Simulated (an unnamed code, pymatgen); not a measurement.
# From a powder pattern to the unit cell

Radiation: Cu Kα (mean) X-rays, λ = 1.54184 Å. One phase. Its formula is SrZn3. Its calculated density is 5.01 g/cm³.

Simulated with pymatgen: kinematic powder X-ray diffraction, neutral independent atoms without anomalous dispersion, Lorentz-polarisation factor of an unpolarised beam without monochromator; no thermal factor. Listed are lines of intensity 2 or more between 0° and 75°.

| 2θ (°) | I |
| --- | --- |
| 14.388 | 24.8 |
| 25.054 | 7.0 |
| 25.278 | 9.8 |
| 29.009 | 25.6 |
| 35.889 | 100.0 |
| 38.698 | 19.7 |
| 42.061 | 19.2 |
| 44.678 | 2.8 |
| 49.206 | 21.4 |
| 49.583 | 2.1 |
| 51.417 | 10.8 |
| 51.904 | 9.8 |
| 58.137 | 17.1 |
| 58.473 | 11.3 |
| 60.120 | 2.8 |
| 64.291 | 3.5 |
| 66.165 | 5.2 |
| 68.526 | 8.8 |
| 70.141 | 3.4 |
| 72.841 | 11.7 |
| 73.920 | 2.9 |

Q: What are the crystal system, the lattice parameters and the possible space groups?

A cell with hexagonal axes accounts for every line: 1/d² = 4(h² + hk + k²)/(3a²) + l²/c². Least squares over the listed lines gives 4/(3a²) = 0.026386 and 1/c² = 0.054172 Å⁻².

```
2θ (°)  1/d² obs  hkl  1/d² calc
14.388   0.02639  100    0.02639
25.054   0.07916  110    0.07916
25.278   0.08056  101    0.08056
29.009   0.10555  200    0.10554
35.889   0.15972  201    0.15972
38.698   0.18471  210    0.18470
42.061   0.21669  002    0.21669
44.678   0.24308  102    0.24308
49.206   0.29164  301    0.29165
49.583   0.29585  112    0.29585
51.417   0.31663  220    0.31663
51.904   0.32223  202    0.32223
58.137   0.39719  311    0.39719
58.473   0.40138  212    0.40139
60.120   0.42218  400    0.42217
64.291   0.47634  401    0.47635
66.165   0.50133  320    0.50133
68.526   0.53332  222    0.53332
70.141   0.55551  321    0.55550
72.841   0.59310  203    0.59310
73.920   0.60828  411    0.60828
```

Cell: a = 7.1086 Å, c = 4.2965 Å; volume 188.0 Å³.

In the true structure no condition holds for general hkl: the lattice is primitive. Further conditions: hhl: l=2n (conditions on zones mark glide planes, those on rows screw axes). Absences alone leave P31c, P-31c, P6_3mc, P-62c and P6_3/mmc; intensities must choose among them.

Z = ρV/(1.6605 M) = 5.01 × 188.0/(1.6605 × 283.85) = 2.00, so Z = 2.

The pattern was computed from this structure, SrZn3, P6_3/mmc (no. 194):

| site | atom | x | y | z |
| --- | --- | --- | --- | --- |
| 2c | Sr | 2/3 | 1/3 | 3/4 |
| 6h | Zn | 0.7435 | 0.8717 | 3/4 |

The structure is made up (other elements in a known structure type) and was relaxed with DFT (PBE) in that symmetry; it need not be stable.

Run times and hardware (SrZn3), all on 4 threads of Arm Neoverse V2, shared host:

| program | run | level | atoms | k-mesh | cutoff | wall time |
| --- | --- | --- | --- | --- | --- | --- |
| pymatgen | X-ray powder pattern | – | – | – | – | 1.2 s |
| unnamed code | cell relaxation | PBE | 8 | 5×5×6 | 420 eV | 45 s |

[Logs are printed without paths, hosts, clocks, repeated set-up lines and the standing remarks that a program may print on its own settings, such as how far it seeks lower states.]

[A formula made up here can match a known compound.]
